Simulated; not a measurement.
## ZnBr2 (model cell, started as rutile): following an unstable mode

Wanted: the energy along a soft mode of ZnBr2 (model cell, started as rutile) and the structure at the end.

Main program and level: unnamed code; DFT PBEsol, scalar-relativistic, plane waves, PAW.

The structure was built from a prototype and need not be the compound's stable phase.

## Step 1: The starting structure

It takes space group P4_2/mnm (No. 136, tetragonal). Conventional cell: a = 6.378 Å, b = 6.378 Å, c = 3.710 Å, α = 90.00°, β = 90.00°, γ = 90.00°. Zn has 6 Br at 2.52 to 2.80 Å nearest. Nearest to Br lie 3 Zn at 2.52 to 2.80 Å. Farther neighbours and most contacts between anions are not listed.

As a file:

```cif
data_structure
_symmetry_space_group_name_H-M 'P 1'
_symmetry_Int_Tables_number 1
_cell_length_a 6.3778
_cell_length_b 6.3778
_cell_length_c 3.7095
_cell_angle_alpha 90.000
_cell_angle_beta 90.000
_cell_angle_gamma 90.000
_cell_volume 150.89
loop_
_atom_site_label
_atom_site_type_symbol
_atom_site_fract_x
_atom_site_fract_y
_atom_site_fract_z
_atom_site_occupancy
Zn1 Zn 0.00000 0.00000 0.00000 1
Zn2 Zn 0.50000 0.50000 0.50000 1
Br3 Br 0.31035 0.31035 0.00000 1
Br4 Br 0.68965 0.68965 0.00000 1
Br5 Br 0.81035 0.18965 0.50000 1
Br6 Br 0.18965 0.81035 0.50000 1
```

## Step 2: The dispersion

The cell comes from relaxations at this level that are not shown. The mesh has a single point along some directions, so zone-edge points there are not solved. Linear response on a 1×1×2 q mesh gives force constants as far as a supercell of that size would.

input.yaml reads:

```yaml
crystal:
  lattice:
    - [6.3778174714, 0.0, 0.0]
    - [0.0, 6.3778174714, 0.0]
    - [0.0, 0.0, 3.7095408363]
  atoms:
    - { symbol: Zn, position: [0.0, 0.0, 0.0] }
    - { symbol: Zn, position: [0.5, 0.5, 0.5] }
    - { symbol: Br, position: [0.3103537835, 0.3103537835, 0.0] }
    - { symbol: Br, position: [0.6896462165, 0.6896462165, 0.0] }
    - { symbol: Br, position: [0.8103537835, 0.1896462165, 0.5] }
    - { symbol: Br, position: [0.1896462165, 0.8103537835, 0.5] }
kpoints:
  mp_grid: { grid: [4, 4, 6] }
hamiltonian:
  xc: pbesol
scf:
  occupations: { method: fixed }
output:
  eigenvalues: true
phonons:
  method: dfpt
  dielectric: true
  rigid_motions: translations
  raman: true
  qmesh: [1, 1, 2]
  temperatures: { t_max: 1000, t_step: 50 }
  qpath:
    path:
      - [[0.0, 0.0, 0.0], [0.0, 0.5, 0.0], [0.5, 0.5, 0.0], [0.0, 0.0, 0.0], [0.0, 0.0, 0.5], [0.0, 0.5, 0.5], [0.5, 0.5, 0.5], [0.0, 0.0, 0.5]]
      - [[0.0, 0.5, 0.0], [0.0, 0.5, 0.5]]
      - [[0.5, 0.5, 0.0], [0.5, 0.5, 0.5]]
    npoints: 10
```

Run with:

```
dft run input.yaml --threads 8 --pin off --max-ram 14336MiB --backend cpu --events-out ev --progress --plain --runs-dir out
```

Numbers of over 12 decimals in the logs are rounded to 6 here.

The log of the run:

```text
Warning: phonons: the dynamical matrix that this run interpolates holds no multipole term above the dipole-dipole one, and a site of this crystal is no centre of inversion, so its interpolated transverse optical and acoustic branches and sound speeds can stay off near Gamma, and the density of states and the thermodynamics with them. What a run solves at a wave vector of phonons.qpoints, Gamma apart, where the deck admits one, is free of this, and under fd what a larger phonons.supercell samples
Engine: dft, x86_64-unknown-linux-gnu
Pseudopotentials: kind: paw
Pseudopotential: Zn, paw, valence charge 12, recommended cutoff 420 eV (normal), Zn.paw
Pseudopotential: Br, paw, valence charge 7, recommended cutoff 420 eV (normal), Br.paw
Functional definition: PBEsol
  exchange = pbesol_x
  correlation = pbesol_c
Crystal: 6 atoms, lattice volume = 150.891 Å³
Basis set: ecut = 420 eV, 2969 PW (Γ), exchange–correlation on 96×96×60 points (8 copies of the dense FFT grid, shifted against one another)
Bands: 32, of which v1, the nominal top of the filled ones, is band 26 counted from 1 (25 counted from 0)
Symmetry: 16 space group operations
k-points: 52 of 96 (irreducible under 1 space group operation, time reversal used)
Non-local potential: Zn, projectors of the file, l = 0: 2, l = 1: 2, l = 2: 3, l = 3: 1
Non-local potential: Br, projectors of the file, l = 0: 2, l = 1: 2, l = 2: 2
PAW form: soft (Blöchl's): semilocal exchange-correlation on the pseudo side does not see the compensation charge
PAW frozen core: Zn, regenerated for the run's functional, and the local potential with it (the file was generated under x = pbe(κ = 0.804, μ = 0.219515), c = pbe(β = 0.066725))
PAW frozen core: Br, regenerated for the run's functional, and the local potential with it (the file was generated under x = pbe(κ = 0.804, μ = 0.219515), c = pbe(β = 0.066725))
PAW one-centre angular grid: Zn, 590 points (default); XC on 64 Gauss nodes
PAW one-centre angular grid: Br, 110 points (default); XC on 64 Gauss nodes
Initial density: superposition of atomic densities (neutral atoms: chi_scale 0, normalization atom), corrected by the library's trained network
Initial wavefunctions: pseudopotential atomic-orbital guess
Functional: x = pbesol(κ = 0.804, μ = 0.123457), c = pbesol(β = 0.046)
SCF iter   1: F=—  HF=-17512.164432 eV  |F-HF|=—  |Δ(HF+E_count)|=         —  Δρ=3.34e-3  dr2=1.58e-2  ethr=1.77e-3  ⟨swp⟩=5.9  Hψ=7235  notcnv=0  defer=210
preconditioner: auto → Resta (q_TF=auto, 2.284 Å⁻¹)  ε∞=4.8  [insulator: Δε(μ)=1.734 eV  Ē_g=11.163 eV  n_scr=38 (ndim 8)  ℏωp=21.8 eV  f_vac=0.049  ε∞_Penn≈4.8]
SCF iter   2: F=—  HF=-17512.161998 eV  |F-HF|=—  |Δ(HF+E_count)|=   2.43e-3  Δρ=1.41e-3  dr2=4.83e-3  ethr=3.03e-5  ⟨swp⟩=2.2  Hψ=3429  notcnv=0  defer=208
SCF iter   3: F=—  HF=-17512.161338 eV  |F-HF|=—  |Δ(HF+E_count)|=   6.59e-4  Δρ=1.15e-3  dr2=1.04e-3  ethr=9.29e-6  ⟨swp⟩=2.4  Hψ=2861  notcnv=0  defer=208
SCF iter   4: F=—  HF=-17512.160890 eV  |F-HF|=—  |Δ(HF+E_count)|=   4.48e-4  Δρ=2.16e-4  dr2=4.96e-5  ethr=2.00e-6  ⟨swp⟩=2.0  Hψ=2813  notcnv=0  defer=208
SCF iter   5: F=—  HF=-17512.160902 eV  |F-HF|=—  |Δ(HF+E_count)|=   1.23e-5  Δρ=7.42e-5  dr2=1.34e-5  ethr=9.54e-8  ⟨swp⟩=2.0  Hψ=2913  notcnv=0  defer=193
SCF iter   6: F=—  HF=-17512.160900 eV  |F-HF|=—  |Δ(HF+E_count)|=   2.69e-6  Δρ=1.69e-5  dr2=5.91e-7  ethr=2.58e-8  ⟨swp⟩=2.5  Hψ=3084  notcnv=0  defer=129
SCF iter   7: F=—  HF=-17512.160901 eV  |F-HF|=—  |Δ(HF+E_count)|=   1.34e-6  Δρ=3.34e-6  dr2=2.22e-8  ethr=1.14e-9  ⟨swp⟩=2.4  Hψ=2850  notcnv=0  defer=109
SCF iter   8: F=—  HF=-17512.160901 eV  |F-HF|=—  |Δ(HF+E_count)|=   1.29e-8  Δρ=7.90e-7  dr2=1.92e-9  ethr=4.27e-11  ⟨swp⟩=2.0  Hψ=2744  notcnv=0  defer=109
SCF iter   9: F=-17512.160901 eV  HF=-17512.160901 eV  |F-HF|=1.56e-10  |Δ(HF+E_count)|=   2.22e-9  Δρ=2.01e-7  dr2=9.11e-11  ethr=1.00e-12  ⟨swp⟩=14.3  Hψ=13952  notcnv=0
SCF 1 converged in 9 iterations: F = -17512.160901 eV  dr2 = 9.11e-11
  greatest PAW one-centre occupation: 0.989 electrons in one spin orbital (limit 2), on the Zn atom at site 0 (counted from 0), in its partial waves of l = 2
DFPT response loops at Γ: preconditioner auto → Resta (q_TF=auto, 2.284 Å⁻¹)  ε∞=5.8 (no band partly filled); β = 1.00, the filter's whole step (`scf.mixing.beta` (0.50) is not read by the response loops at its default; to damp them type it under 1.00, their step now; it binds the ground state too); Broyden in place of MSR1
── the response to a field inside a basis, on 8×8×12 k-points: an SCF that follows is theirs, and a resumed run solves both again ──
Bands: 27, of which v1, the nominal top of the filled ones, is band 26 counted from 1 (25 counted from 0)
k-points: 60
Initial density: handed on by an earlier stage of this run
Initial wavefunctions: pseudopotential atomic-orbital guess (no wavefunctions were taken with the density)
Eigensolver: Dense (60 Hₖ)
SCF iter   1: F=—  HF=-17512.130995 eV  |F-HF|=—  |Δ(HF+E_count)|=         —  Δρ=2.05e-4  dr2=2.33e-5  ethr=1.00e-1
preconditioner: auto → Resta (q_TF=auto, 2.284 Å⁻¹)  ε∞=7.4  [insulator: Δε(μ)=1.873 eV  Ē_g=8.647 eV  n_scr=38 (ndim 8)  ℏωp=21.8 eV  f_vac=0.048  ε∞_Penn≈7.4]
SCF iter   2: F=—  HF=-17512.131009 eV  |F-HF|=—  |Δ(HF+E_count)|=   1.41e-5  Δρ=1.37e-4  dr2=1.22e-5  ethr=4.49e-8
SCF iter   3: F=—  HF=-17512.131015 eV  |F-HF|=—  |Δ(HF+E_count)|=   6.24e-6  Δρ=5.72e-5  dr2=2.45e-6  ethr=2.34e-8
SCF iter   4: F=—  HF=-17512.131013 eV  |F-HF|=—  |Δ(HF+E_count)|=   2.25e-6  Δρ=6.77e-6  dr2=4.41e-8  ethr=4.71e-9
SCF iter   5: F=—  HF=-17512.131013 eV  |F-HF|=—  |Δ(HF+E_count)|=   1.09e-7  Δρ=1.96e-6  dr2=6.24e-9  ethr=8.48e-11
SCF iter   6: F=—  HF=-17512.131013 eV  |F-HF|=—  |Δ(HF+E_count)|=   4.58e-9  Δρ=5.09e-7  dr2=7.70e-10  ethr=1.20e-11
SCF iter   7: F=-17512.131013 eV  HF=-17512.131013 eV  |F-HF|=6.18e-11  |Δ(HF+E_count)|=  7.60e-10  Δρ=1.49e-7  dr2=7.77e-11  ethr=1.48e-12
SCF 1 converged in 7 iterations: F = -17512.131013 eV  dr2 = 7.77e-11
  greatest PAW one-centre occupation: 0.989 electrons in one spin orbital (limit 2), on the Zn atom at site 1 (counted from 0), in its partial waves of l = 2
DFPT response loops at Γ: preconditioner auto → Resta (q_TF=auto, 2.284 Å⁻¹)  ε∞=5.7 (no band partly filled); β = 1.00, the filter's whole step (`scf.mixing.beta` (0.50) is not read by the response loops at its default; to damp them type it under 1.00, their step now; it binds the ground state too); Broyden in place of MSR1
DFPT response loops at Γ: mixed as the last ones told, above
[...]
Γ frequencies (cm⁻¹): -46.08 -46.08 -3.44 0.00 0.00 0.00 59.96 76.82 85.60 85.60 87.97 87.97 150.18 164.04 170.11 187.30 194.95 194.95
  ε∞ (high-frequency dielectric tensor):
        4.936162     0.000000     0.000000
        0.000000     4.936162     0.000000
        0.000000     0.000000     5.176417
  softest optical mode at Γ: -46.08 cm⁻¹; the repairs (sum rule, projections) moved no ω² at Γ by more than (1.32 cm⁻¹)²
  Born effective charges Z* (e; rows j = field, columns β = displacement):
    site 0:
         2.60552    0.42114    0.00000
         0.42114    2.60552    0.00000
         0.00000    0.00000    2.89768
    site 1:
         2.60552   -0.42114    0.00000
        -0.42114    2.60552    0.00000
         0.00000    0.00000    2.89768
    site 2:
        -1.30276   -0.69790    0.00000
        -0.69790   -1.30276    0.00000
         0.00000    0.00000   -1.44884
    site 3:
        -1.30276   -0.69790    0.00000
        -0.69790   -1.30276    0.00000
         0.00000    0.00000   -1.44884
    site 4:
        -1.30276    0.69790    0.00000
         0.69790   -1.30276    0.00000
         0.00000    0.00000   -1.44884
    site 5:
        -1.30276    0.69790    0.00000
         0.69790   -1.30276    0.00000
         0.00000    0.00000   -1.44884
  Z* charge neutrality: 6.474e-3 e pre-enforcement
  solved inside a basis spanned on kpoints, on 8×8×12 k-points transformed towards the longest dipole: ε∞ is read to err by 2.6e-2, Z* by 3.3e-2 e (field_mesh: kpoints solves on kpoints); Z* is corrected for what the basis lacks
  Raman tensors (in the event stream and the table raman_tensors.tsv): an entry may err by 8.8e-3 Å², one of the second-order susceptibility by 1.0e-18 pm/V (basis, points and sum rule); their sum over the sites missed zero by 1.776e-15 Å² ahead of its enforcement
  optical modes at Γ without the LO–TO term, one row a degenerate level:
      ω (cm⁻¹)  modes    IR ((D/Å)²/amu)  static Raman (Å⁴/amu)  depolarisation
        -46.08      2            10.7218                 0.0000               —
         -3.44      1             0.0000                 0.2803           0.750
         59.96      1             0.0000                 0.0000               —
         76.82      1             0.0000                 0.0000               —
         85.60      2             0.2517                 0.0000               —
         87.97      2             0.0000                 4.3397           0.750
        150.18      1             0.0000               238.2765           0.012
        164.04      1             8.3502                 0.0000               —
        170.11      1             0.0000                 0.0000               —
        187.30      1             0.0000                 8.5310           0.750
        194.95      2             3.9044                 0.0000               —
  optical modes at Γ + LO–TO along q̂ = [1.0000, 0.0000, 0.0000]:
      ω (cm⁻¹)  modes    IR ((D/Å)²/amu)  static Raman (Å⁴/amu)  depolarisation
        -46.08      1             5.3609                 0.0000               —
         -3.44      1             0.0000                 0.2803           0.750
         59.96      1             0.0000                 0.0000               —
         76.82      1             0.0000                 0.0000               —
         81.78      1             0.3218                 0.0000               —
         85.60      1             0.1259                 0.0000               —
         87.97      2             0.0000                 4.3397           0.750
        107.34      1             3.1481                 0.0000               —
        150.18      1             0.0000               238.2765           0.012
        164.04      1             8.3502                 0.0000               —
        170.11      1             0.0000                 0.0000               —
        187.30      1             0.0000                 8.5310           0.750
        194.95      1             1.9522                 0.0000               —
        215.18      1             3.9690                 0.0000               —
  optical modes at Γ + LO–TO along q̂ = [0.0000, 1.0000, 0.0000]:
      ω (cm⁻¹)  modes    IR ((D/Å)²/amu)  static Raman (Å⁴/amu)  depolarisation
        -46.08      1             5.3609                 0.0000               —
         -3.44      1             0.0000                 0.2803           0.750
         59.96      1             0.0000                 0.0000               —
         76.82      1             0.0000                 0.0000               —
         81.78      1             0.3218                 0.0000               —
         85.60      1             0.1259                 0.0000               —
         87.97      2             0.0000                 4.3397           0.750
        107.34      1             3.1481                 0.0000               —
        150.18      1             0.0000               238.2765           0.012
        164.04      1             8.3502                 0.0000               —
        170.11      1             0.0000                 0.0000               —
        187.30      1             0.0000                 8.5310           0.750
        194.95      1             1.9522                 0.0000               —
        215.18      1             3.9690                 0.0000               —
  optical modes at Γ + LO–TO along q̂ = [0.0000, 0.0000, 1.0000]:
      ω (cm⁻¹)  modes    IR ((D/Å)²/amu)  static Raman (Å⁴/amu)  depolarisation
        -46.08      2            10.7218                 0.0000               —
         -3.44      1             0.0000                 0.2803           0.750
         59.96      1             0.0000                 0.0000               —
         76.82      1             0.0000                 0.0000               —
         85.60      2             0.2517                 0.0000               —
         87.97      2             0.0000                 4.3397           0.750
        150.18      1             0.0000               238.2765           0.012
        170.11      1             0.0000                 0.0000               —
        187.30      1             0.0000                 8.5310           0.750
        194.95      2             3.9044                 0.0000               —
        222.96      1             8.3502                 0.0000               —
--- Phonons (arbitrary-q DFPT): 2 irreducible q on the 1×1×2 mesh ---
  q = [0.0000, 0.0000, 0.0000] (star 1, of the zone-centre solve; hermiticity 8.77e-6, symmetrization 4.14e-6): -46.08 -46.08 -3.44 -0.00 -0.00 -0.00 59.96 76.82 85.60 85.60 87.97 87.97 150.18 164.04 170.11 187.30 194.95 194.95
  q = [0.0000, 0.0000, -0.5000] (star 1, 4 solved perturbations in 136 linear systems a pass and spin channel, the states on 40 of 96 k-point pairs; hermiticity 2.93e-7, symmetrization 1.08e-12): -51.01 -51.01 49.98 49.98 51.78 51.78 67.32 67.32 106.37 106.37 137.38 137.38 154.98 154.98 173.51 173.51 205.29 205.29
  sum rule: each row above includes the acoustic sum rule's correction from the zone centre's row sums; it moved no ω² by more than (0.39 cm⁻¹)²
  mesh force constants: q→R imaginary residual 0.00e0; ASR residual 3.614e-5 → 0.000e0 eV/Å²; symmetrization residual 4.441e-15 eV/Å²
  interpolated dispersion: 94 rows × 18 modes
  density of states and harmonic sums: on the 10×10×18 q-mesh, interpolated from the force constants of a 1×1×2 supercell (with the dipole–dipole term)
  largest difference from the sums on the solved wave vectors: F 6.83e-1 eV, S 9.12e-4 and C_V 2.29e-4 eV/K
  zero-point energy: 0.113567 eV/cell   skipped modes (ω ≤ 0): 285, of them read as no rigid motion or as one in doubt: 282 (1.337e0 modes/cell left out, lowest -52.48 cm⁻¹)   left out of the sums: 7.44e-2 of the cell's modes: C_V's classical limit lies that fraction below 3 k_B per atom; for a crystal, a wire or a layer, F and S can be off by more, and a phonons.interpolated_qmesh denser along its periods is the remedy for the sampling
[key lines of the parts left out:]
SCF converged after 9 iterations
Free energy (F): -17512.160901 eV
Fermi energy:    3.815383 eV
```

Elapsed: 3.2 min, on 8 threads of Intel Xeon 6975P-C (Granite Rapids), shared host; peak memory 3.6 GiB.

In the SCF lines HF is the Harris–Foulkes energy and dr2 the Hartree energy of the density residual, in eV; the loop may stop once dr2 is under the threshold and the program's other checks hold. Hψ counts applications of the Hamiltonian.

This step gave:

```yaml
gap_on_the_k_mesh: 1.788 eV
volume_per_atom: 25.15 Å³
sum_rule_residual_before_enforcement: 3.61e-5 eV/Å²
miss_of_the_charge_sum_rule: 0.006474 e
estimated_error_of_the_dielectric_tensor: 0.02650
estimated_error_of_the_born_charges: 0.03295 e
point_group: 4/mmm
highest_optical_mode_at_the_zone_centre_no_lo_to_term: 194.9 cm⁻¹
lowest_optical_zone_centre_mode: -46.08 cm⁻¹
mean_high_frequency_dielectric_constant: 5.016
largest_born_charge_third_of_the_trace: 2.703 e
top_of_the_zone_centre_spectrum_with_the_field: 223.0 cm⁻¹
lowest_mode_on_the_q_mesh_acoustic_modes_at_gamma_apart: -51.01 cm⁻¹
highest_frequency_at_a_solved_wavevector_no_lo_to_term_at_gamma: 205.3 cm⁻¹
```

Frequencies (cm⁻¹) solved at each irreducible wavevector; negative means imaginary. Frequencies by wavevector, by row:

```tsv
q in reciprocal lattice units	star	mode 1	mode 2	mode 3	mode 4	mode 16	mode 17	mode 18
0 0 0	1	-46.1	-46.1	-3.4	0	187.3	194.9	194.9
0 0 -0.5	1	-51	-51	50	50	173.5	205.3	205.3
```

Symmetry leaves 2 wavevectors to solve. The lowest mode among them, the acoustic zeros apart, lies at q = (0, 0, -0.5) and is imaginary, 51.0i cm⁻¹, so the energy falls along it.

The log warns of the k mesh: “the force constants stand on the 4×4×6 k-mesh, whose period is 9.90 times the interband length at k = (0.0000, 0.0000, 0.0000), direct gap 1.788 eV, under 14: take them and everything formed from them as unconverged”.

## Step 3: The mode frozen in, largest atomic shift 0 Å

The mode followed lies at Γ with frequency 46.1i cm⁻¹ and is 2-fold degenerate, one of the unstable modes though not the softest. At small amplitude the distorted cell has space group no. 6 by a symmetry search on the positions. The undistorted cell that holds it gives the zero of energy on the same k mesh.

input.yaml, the sections that differ from step 2:

```yaml
scf:
  occupations: { method: gaussian, width: 0.02 }
output:
  forces: true
  stress: true
  eigenvalues: true
# crystal, kpoints, hamiltonian: as in step 2
# phonons: removed
```

The log of the run:

```text
[...]
Crystal: 6 atoms, lattice volume = 150.891 Å³
Basis set: ecut = 420 eV, 2969 PW (Γ), exchange–correlation on 90×90×50 points (8 copies of the dense FFT grid, shifted against one another)
Bands: 32, of which v1, the nominal top of the filled ones, is band 26 counted from 1 (25 counted from 0)
Symmetry: 16 space group operations
[...]
k-points: 24 of 96
[...]
k-point 0: bands = [... 22 lower, 3.4186, 3.4927, 3.4927, 3.8154, 5.6035, 8.3716, 9.3160, 9.3160, ... 1 higher]
  k-point 1: bands = [... 22 lower, 2.5143, 3.5096, 3.5096, 3.6693, 6.4725, 9.0987, 9.8418, 10.2961, ... 1 higher]
  k-point 2: bands = [... 22 lower, 1.8886, 3.2193, 3.2475, 3.2475, 6.8213, 8.5145, 10.6059, 10.9489, ... 1 higher]
  k-point 23: bands = [... 22 lower, 2.9616, 2.9616, 3.0016, 3.0016, 6.6884, 6.6884, 10.1404, 10.1404, ... 1 higher]
[key lines of the parts left out:]
SCF converged after 7 iterations
Free energy (F): -17512.160901 eV
Fermi energy:    4.709466 eV
P = ⅓ Tr σ = 0.0002 GPa (0.002 kbar)
```

Elapsed: 1.3 s, on 8 threads; peak memory 0.62 GiB; 6.9 s of CPU time.

This step gave:

```
pressure                         : 2.17e-4 GPa
energy from the undistorted cell : 0 meV/atom
```

At this level the gap is 1.79 eV on the k-mesh of the self-consistent run, which can miss the band edges.

(Part 1 of 3 ends here.)

[Logs are printed without paths, hosts, clocks, repeated set-up lines and the standing remarks that a program may print on its own settings, such as how far it seeks lower states.]

[Hosts, paths, dates, database ids (printed as entryN), source tags and the programs' standing remarks are cut or masked in the printed files.]
